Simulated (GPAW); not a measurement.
# ZrS2 (1T monolayer): G0W0 on several meshes in GPAW

How does the mesh move the gap of ZrS2 (1T monolayer)?

Main program and level: GPAW 26.7.0; LDA and many-body steps on it, plane waves.

## Step 1: The starting structure

The cell holds 3 atoms: 1 Zr and 2 S. Cell: a = 3.596 Å, b = 3.596 Å, c = 14.300 Å, α = 90.0°, β = 90.0°, γ = 120.0°. Vacuum lies along c.

Coordinates:

```
Zr S
1.0
     3.59575    0.00000    0.00000
    -1.79788    3.11401    0.00000
     0.00000    0.00000   14.30000
Zr S
1 2
Cartesian
  0.0000 0.0000 7.1500
  0.0000 2.0760 8.5900
  1.7979 1.0380 5.7100
```

The structure was relaxed with LDA. The runs that relaxed it are not among those shown.

## Step 2: Empty states on the mesh, 12×12×1 mesh, 373 bands

This step: GPAW 26.7.0; DFT, LDA, plane waves, PAW.

The sums over transitions need many empty states on a uniform mesh; this step solves for them.

File run.py:

```python
import json
import numpy as np
from gpaw.mpi import world
from gpaw import GPAW

calc = GPAW('gs.gpw').fixed_density(kpts={'size': (12, 12, 1), 'gamma': True},
    parallel={'domain': 1, 'band': 1},
    txt='nscf.txt')
calc.diagonalize_full_hamiltonian(nbands=373)
calc.write('full.gpw', mode='all')
res = {}
kpts = calc.get_ibz_k_points()
res['kpts'] = kpts
res['eigenvalues'] = [calc.get_eigenvalues(kpt=k) for k in range(len(kpts))]
res['n_electrons'] = calc.get_number_of_electrons()

if world.rank == 0:
    with open('result.json', 'w') as f:
        json.dump(res, f, default=lambda x: x.tolist())
```

On the command line:

```bash
$ mpirun -n 16 gpaw python run.py
```

Numbers of over 12 decimals in the logs are rounded to 6 here.

What it wrote:

```text
Diagonalizing LCAO Hamiltonian
Converting LCAO to pw mode
convergence criteria:
- Maximum integral of absolute [eigenst]ate change: 4e-08 eV^2 / valence electron
maximum number of iterations: 100

SCF iterations
|iter     |     time |      energy | eigst |  dens |
|iter:   1|  |             | +0.89 |       |
|iter:   2|  |             | -0.73 |       |
|iter:   3|  |             | -1.45 |       |
[...]
|iter:  11|  |             | -6.50 |       |
|iter:  12|  |             | -7.32 |       |
|iter:  13|  |             | -7.77c|       |
SCF steps: 13
  __  _  _
 | _ |_)|_||  |
 |__||  | ||/\| - 26.7.0

Input parameters:
  mode=PW(ecut=450.000000),
  convergence={'density': 1e-06, 'bands': -3},
  gpts=array([18, 18, 70]),
  kpts=MonkhorstPack(size=(12, 12, 1), gamma=True),
  maxiter=100,
  nbands=19,
  occupations=Occupations(name='fermi-dirac', width=0.001, fixmagmom=False),
  parallel={'domain': 1, 'band': 1},
  xc=XC(name='LDA')
Matrix size: 3469x3469
# Writing to full.gpw (mode='all')
  [... matrices ...]

timing:  # [seconds]
  Total: 102.830  # ━━━━━━━━━━━━━━━━━━━━━━━━━━━━━━━━━━━━━━━━━━━━━━━━━━━━━━━━━
```

It took 1.8 min on 16 MPI ranks of Arm Neoverse V2, shared host; peak memory 15 GiB; 26 min of CPU time.

This step gave:

```yaml
gap: 0.9490 eV
k_of_the_valence_top: 0, 0, 0
k_of_the_conduction_bottom: 0.5, 0.5, 0
least_direct_gap: 1.562 eV
k_points_computed: 19
lowest_point_of_the_top_converged_band_above_the_valence_top: 97.6629 eV
```

On this mesh the gap is 0.949 eV.

## Step 3: 12×12×1

G0W0 replaces the xc potential by the self-energy, built once from these orbitals. Only a window of levels is corrected, while the sums run over the empty bands that the input names.

This step: G0W0 on LDA, plane waves, PAW.

File run.py:

```python
import json
import numpy as np
from gpaw.mpi import world
from gpaw.response.g0w0 import G0W0

gw = G0W0('full.gpw',
    filename='gw',
    kpts=[0, 18],
    bands=(10, 14),
    ecut=60,
    nbands=168,
    truncation='2D',
    integrate_gamma='sphere',
    q0_correction=True,
    frequencies={'type': 'nonlinear', 'domega0': 0.15, 'omega2': 15.0},
    eta=0.1,
    nblocksmax=True)
gw.calculate()
res = {mode: {k: v for k, v in r.items() if k != 'sigma_eskwn'}
       for mode, r in gw.all_results.items()}

if world.rank == 0:
    with open('result.json', 'w') as f:
        json.dump(res, f, default=lambda x: x.tolist())
```

On the command line:

```bash
$ mpirun -n 16 gpaw python run.py
```

What it wrote:

```text
Using integrator: PointIntegrator
NonLinearFrequencyDescriptor(from 0.000 to 106.126 eV, 181 points)
Nonperiodic BCs:  [False False  True]
Using integrator: PointIntegrator
NonLinearFrequencyDescriptor(from 0.000 to 106.126 eV, 181 points)
Nonperiodic BCs:  [False False  True]
Applying analytical 2D correction to W:
    Evaluating Gamma point contribution to W on a 13x13x1 grid
  ___  _ _ _
 |   || | | |
 | | || | | |
 |__ ||_____|
 |___|

BZ k-points: Symmetries present (total): 12

  [... matrices ...]
144 k-points: 12 x 12 x 1 Monkhorst-Pack grid + [1/24,1/24,0.000000]
19 k-points in the irreducible part of the Brillouin zone
       k-points in crystal coordinates                weights
   0:    -0.00000000   -0.00000000    0.00000000          1/144
   1:     0.08333333   -0.00000000    0.00000000          6/144
   2:     0.16666667   -0.08333333    0.00000000          6/144
   3:     0.16666667   -0.00000000    0.00000000          6/144
   4:     0.25000000   -0.08333333    0.00000000         12/144
   5:     0.25000000   -0.00000000    0.00000000          6/144
   6:     0.33333333   -0.16666667    0.00000000          6/144
   7:     0.33333333   -0.08333333    0.00000000         12/144
   8:     0.33333333   -0.00000000    0.00000000          6/144
   9:     0.33333333    0.33333333    0.00000000          2/144
          ...
  18:     0.50000000    0.50000000    0.00000000          3/144

Distributing spins, k-points and bands (1 x 2 x 4) over 2 processes
Number of blocks: 8

Quasi particle states:
k-points (IBZ indices): [0, 18]
Band range: (10, 14)
  [... matrices ...]
Computational parameters:
Plane wave cut-off: 60 eV
Number of bands: 168
Coulomb cutoff: 2D
Broadening: 0.1 eV

fxc modes: GW
Kernel: RPA
Using full-frequency real axis integration
Summing all q:

Calculating screened Coulomb potential
2D Coulomb truncation
NonLinearFrequencyDescriptor(from 0.000 to 106.126 eV, 181 points)
Removing empty qpoint cache files...

Calculating chi0 body with:
    Ground state adapter containing:
    Number of spins: 1
    Number of kpoints: 144
    Number of irreducible kpoints: 19
    Number of completely occupied states: 12
    Number of partially occupied states: 12
    Occupied states memory: 4.15283203125 M / cpu

    Linear response parametrization:
    q_c: [-2.0816681711721685e-17, -2.0816681711721685e-17, 0.0]
    Number of frequency points: 181
    Planewave cutoff: 60.0
    Number of bands: 168
    Number of planewaves: 163
    Broadening (eta): 0.1
    comm.size: 16
    kncomm.size: 2
    blockcomm.size: 8

    Memory estimate of potentially large arrays:
        chi0_wGG: 9.172419 M / cpu
Integrating chi0 body.

Symmetries of q_c:
    Direct symmetries (Uq -> q): 12
    Indirect symmetries (TUq -> q): 0
In total 12 allowed symmetries.

  [... matrices ...]
19 groups of equivalent kpoints. 86.805556% reduction.

Integral kind: spectral function
Integrating chi0 head and wings.

Symmetries of q_c:
    Direct symmetries (Uq -> q): 12
    Indirect symmetries (TUq -> q): 0
In total 12 allowed symmetries.

  [... matrices ...]
19 groups of equivalent kpoints. 86.805556% reduction.

Integral kind: spectral function wings

Calculating chi0 body with:
    Ground state adapter containing:
    Number of spins: 1
    Number of kpoints: 144
    Number of irreducible kpoints: 19
    Number of completely occupied states: 12
    Number of partially occupied states: 12
[... the further q-points ...]

Results:
f:      Occupation numbers
eps:     KS-eigenvalues [eV]
vxc:     KS vxc [eV]
exx:     Exact exchange [eV]
sigma:   Self-energies [eV]
dsigma:  Self-energy derivatives
Z:       Renormalization factors
qp:      QP-energies [eV]

k-point 0 (0): (-0.000, -0.000, 0.000)                GW
band       f     eps     vxc     exx   sigma  dsigma       Z      qp
                                                                   GW
  10   1.000  -1.698 -16.191 -18.036   1.547  -0.371   0.729  -1.915
  11   1.000  -1.698 -16.191 -18.036   1.547  -0.371   0.729  -1.915
  12   0.000  -0.136 -16.321 -10.656  -3.732  -0.369   0.731   1.277
  13   0.000  -0.136 -16.321 -10.656  -3.732  -0.369   0.731   1.277

k-point 1 (18): (0.500, 0.500, 0.000)                GW
band       f     eps     vxc     exx   sigma  dsigma       Z      qp
                                                                   GW
  10   1.000  -2.964 -14.924 -17.722   2.240  -0.435   0.697  -3.352
  11   1.000  -2.656 -15.732 -18.222   2.028  -0.395   0.717  -2.986
  12   0.000  -0.749 -15.087 -10.342  -3.130  -0.364   0.733   0.435
  13   0.000   1.773 -18.404 -11.268  -4.838  -0.438   0.696   3.372
```

Elapsed: 3 min, on 16 MPI ranks; peak memory 5.6 GiB; 46 min of CPU time.

This step gave:

```yaml
g0w0_gap_on_the_points_computed: 2.351 eV
least_direct_g0w0_gap_on_the_computed_points: 3.192 eV
z_at_the_valence_top: 0.7293
z_at_the_conduction_bottom: 0.7329
starting_gap_on_the_mesh: 0.9490 eV
k_of_the_valence_top: 0, 0, 0
k_of_the_conduction_bottom: 0.5, 0.5, 0
```

The gap on the mesh goes from 0.95 eV to 2.35 eV, a correction of +1.40 eV.

## Step 4: Empty states on the mesh, 6×6×1 mesh, 178 bands

This step: DFT, LDA, plane waves, PAW.

File run.py:

```python
import json
import numpy as np
from gpaw.mpi import world
from gpaw import GPAW

calc = GPAW('gs.gpw').fixed_density(kpts={'size': (6, 6, 1), 'gamma': True},
    nbands=207,
    convergence={'bands': 178},
    txt='nscf.txt')
calc.write('full.gpw', mode='all')
res = {}
kpts = calc.get_ibz_k_points()
res['kpts'] = kpts
res['eigenvalues'] = [calc.get_eigenvalues(kpt=k) for k in range(len(kpts))]
res['n_electrons'] = calc.get_number_of_electrons()

if world.rank == 0:
    with open('result.json', 'w') as f:
        json.dump(res, f, default=lambda x: x.tolist())
```

On the command line:

```bash
$ mpirun -n 16 gpaw python run.py
```

What it wrote:

```text
Diagonalizing LCAO Hamiltonian
Converting LCAO to pw mode
convergence criteria:
- Maximum integral of absolute [eigenst]ate change: 4e-08 eV^2 / valence electron
maximum number of iterations: 100

SCF iterations
|iter     |     time |      energy | eigst |  dens |
|iter:   1|  |             | +4.33 |       |
|iter:   2|  |             | +3.12 |       |
|iter:   3|  |             | +1.98 |       |
[...]
|iter:  13|  |             | -6.84 |       |
|iter:  14|  |             | -7.26 |       |
|iter:  15|  |             | -7.72c|       |
SCF steps: 15
  __  _  _
 | _ |_)|_||  |
 |__||  | ||/\| - 26.7.0

Input parameters:
  mode=PW(ecut=450.000000),
  convergence={'bands': 178},
  gpts=array([18, 18, 70]),
  kpts=MonkhorstPack(size=(6, 6, 1), gamma=True),
  maxiter=100,
  nbands=207,
  occupations=Occupations(name='fermi-dirac', width=0.001, fixmagmom=False),
  parallel={},
  xc=XC(name='LDA')
# Writing to full.gpw (mode='all')
  [... matrices ...]

timing:  # [seconds]
  Total: 0.080  # ━━━━━━━━━━━━━━━━━━━━━━━━━━━━━━━━━━━━━━━━━━━━━━━━━━━━━━━━━━━
```

The job ended after 17 s (16 MPI ranks; peak memory 2.6 GiB).

Numbers from this step:

| Property | Result |
| --- | --- |
| gap | 0.9490 eV |
| k of the valence top | 0, 0, 0 |
| k of the conduction bottom | 0.5, 0.5, 0 |
| least direct gap | 1.562 eV |
| k points computed | 7 |
| lowest point of the top converged band, above the valence top | 58.2148 eV |

On this mesh the gap is 0.949 eV.

## Step 5: 6×6×1

This step: G0W0 on LDA, plane waves, PAW.

File run.py:

```python
import json
import numpy as np
from gpaw.mpi import world
from gpaw.response.g0w0 import G0W0

gw = G0W0('full.gpw',
    filename='gw',
    kpts=[0, 6],
    bands=(10, 14),
    ecut=60,
    nbands=168,
    truncation='2D',
    integrate_gamma='sphere',
    q0_correction=True,
    frequencies={'type': 'nonlinear', 'domega0': 0.15, 'omega2': 15.0},
    eta=0.1,
    nblocksmax=True)
gw.calculate()
res = {mode: {k: v for k, v in r.items() if k != 'sigma_eskwn'}
       for mode, r in gw.all_results.items()}

if world.rank == 0:
    with open('result.json', 'w') as f:
        json.dump(res, f, default=lambda x: x.tolist())
```

On the command line:

```bash
$ mpirun -n 16 gpaw python run.py
```

What it wrote:

```text
Using integrator: PointIntegrator
NonLinearFrequencyDescriptor(from 0.000 to 106.126 eV, 181 points)
Nonperiodic BCs:  [False False  True]
Using integrator: PointIntegrator
NonLinearFrequencyDescriptor(from 0.000 to 106.126 eV, 181 points)
Nonperiodic BCs:  [False False  True]
Applying analytical 2D correction to W:
    Evaluating Gamma point contribution to W on a 25x25x1 grid
  ___  _ _ _
 |   || | | |
 | | || | | |
 |__ ||_____|
 |___|

BZ k-points: Symmetries present (total): 12

  [... matrices ...]
36 k-points: 6 x 6 x 1 Monkhorst-Pack grid + [1/12,1/12,0.000000]
7 k-points in the irreducible part of the Brillouin zone
       k-points in crystal coordinates                weights
   0:     0.00000000    0.00000000    0.00000000          1/36
   1:     0.16666667    0.00000000    0.00000000          6/36
   2:     0.33333333   -0.16666667    0.00000000          6/36
   3:     0.33333333    0.00000000    0.00000000          6/36
   4:     0.33333333    0.33333333    0.00000000          2/36
   5:     0.50000000    0.33333333    0.00000000         12/36
   6:     0.50000000    0.50000000    0.00000000          3/36

Distributing spins, k-points and bands (1 x 2 x 4) over 2 processes
Number of blocks: 8

Quasi particle states:
k-points (IBZ indices): [0, 6]
Band range: (10, 14)
  [... matrices ...]
Computational parameters:
Plane wave cut-off: 60 eV
Number of bands: 168
Coulomb cutoff: 2D
Broadening: 0.1 eV

fxc modes: GW
Kernel: RPA
Using full-frequency real axis integration
Summing all q:

Calculating screened Coulomb potential
2D Coulomb truncation
NonLinearFrequencyDescriptor(from 0.000 to 106.126 eV, 181 points)
Removing empty qpoint cache files...

Calculating chi0 body with:
    Ground state adapter containing:
    Number of spins: 1
    Number of kpoints: 36
[...]
q_c: [1.3877787807814457e-17, 1.3877787807814457e-17, 0.0]
    Number of frequency points: 181
    Planewave cutoff: 60.0
    Number of bands: 168
    Number of planewaves: 163
    Broadening (eta): 0.1
    comm.size: 16
    kncomm.size: 2
    blockcomm.size: 8

    Memory estimate of potentially large arrays:
        chi0_wGG: 9.172419 M / cpu
Integrating chi0 body.

Symmetries of q_c:
    Direct symmetries (Uq -> q): 12
    Indirect symmetries (TUq -> q): 0
In total 12 allowed symmetries.

  [... matrices ...]
7 groups of equivalent kpoints. 80.555556% reduction.

Integral kind: spectral function
Integrating chi0 head and wings.

Symmetries of q_c:
    Direct symmetries (Uq -> q): 12
    Indirect symmetries (TUq -> q): 0
In total 12 allowed symmetries.

  [... matrices ...]
7 groups of equivalent kpoints. 80.555556% reduction.

Integral kind: spectral function wings

Calculating chi0 body with:
    Ground state adapter containing:
    Number of spins: 1
    Number of kpoints: 36
    Number of irreducible kpoints: 7
    Number of completely occupied states: 12
    Number of partially occupied states: 12
[... the further q-points ...]

Results:
f:      Occupation numbers
eps:     KS-eigenvalues [eV]
vxc:     KS vxc [eV]
exx:     Exact exchange [eV]
sigma:   Self-energies [eV]
dsigma:  Self-energy derivatives
Z:       Renormalization factors
qp:      QP-energies [eV]

k-point 0 (0): (0.000, 0.000, 0.000)                GW
band       f     eps     vxc     exx   sigma  dsigma       Z      qp
                                                                   GW
  10   1.000  -1.698 -16.191 -18.133   1.605  -0.377   0.726  -1.943
  11   1.000  -1.698 -16.191 -18.133   1.605  -0.377   0.726  -1.943
  12   0.000  -0.136 -16.321 -10.578  -3.772  -0.379   0.725   1.294
[...]
k-point 1 (6): (0.500, 0.500, 0.000)                GW
band       f     eps     vxc     exx   sigma  dsigma       Z      qp
                                                                   GW
[...]
12   0.000  -0.749 -15.087 -10.290  -3.138  -0.379   0.725   0.455
  13   0.000   1.773 -18.404 -11.265  -4.800  -0.457   0.686   3.378
```

Wall time 27 s (16 MPI ranks); peak memory 5.2 GiB; 6.4 min of CPU time.

This step gave:

```yaml
g0w0_gap_on_the_points_computed: 2.397 eV
least_direct_g0w0_gap_on_the_computed_points: 3.237 eV
z_at_the_valence_top: 0.7261
z_at_the_conduction_bottom: 0.7251
starting_gap_on_the_mesh: 0.9490 eV
k_of_the_valence_top: 0, 0, 0
k_of_the_conduction_bottom: 0.5, 0.5, 0
```

Against G0W0 in GPAW (12×12×1 mesh, 168 bands, screening to 60 eV, full frequency, Hilbert transform), the gap moves by +0.047 eV.

## Step 6: Side by side

Times are wall times on 16 MPI ranks of Arm Neoverse V2, shared host, good to a factor of about two.

```
    run     mesh  bands  screening cutoff (eV)  DFT gap (eV)  gap on the mesh (eV)  direct (eV)   time
12×12×1  12×12×1    168                     60         0.949                 2.351        3.192  3 min
  6×6×1    6×6×1    168                     60         0.949                 2.397        3.237   27 s
```

## Step 7: Summary of results

* 12×12×1: 2.351 eV
* 6×6×1: 2.397 eV
* known limits: not at the basis limit; no spin-orbit coupling

6×6×1: +0.047 eV against 12×12×1. Bands and cutoff are finite, so the gap is not at the basis limit. The miss can reach some tenths of an eV and take either sign; the mesh is an error of its own. These stock PAW sets were not made for GW. In the G0W0 runs levels were corrected at 2 k points alone, so a gap called «on the mesh» is the least over those, and an edge elsewhere would be missed. The many-body steps are scalar-relativistic: spin-orbit coupling is not in them.

[Paths, hosts, dates, memory and timing lines, banners, echoed tables and standing remarks are left out of the program output.]

[Logs are printed without paths, hosts, clocks, repeated set-up lines and the standing remarks that a program may print on its own settings, such as how far it seeks lower states.]

[Runs of the session that timed out or met a known fault of the program may be left out.]

[Hosts, paths, dates, database ids (printed as entryN), source tags and the programs' standing remarks are cut or masked in the printed files.]
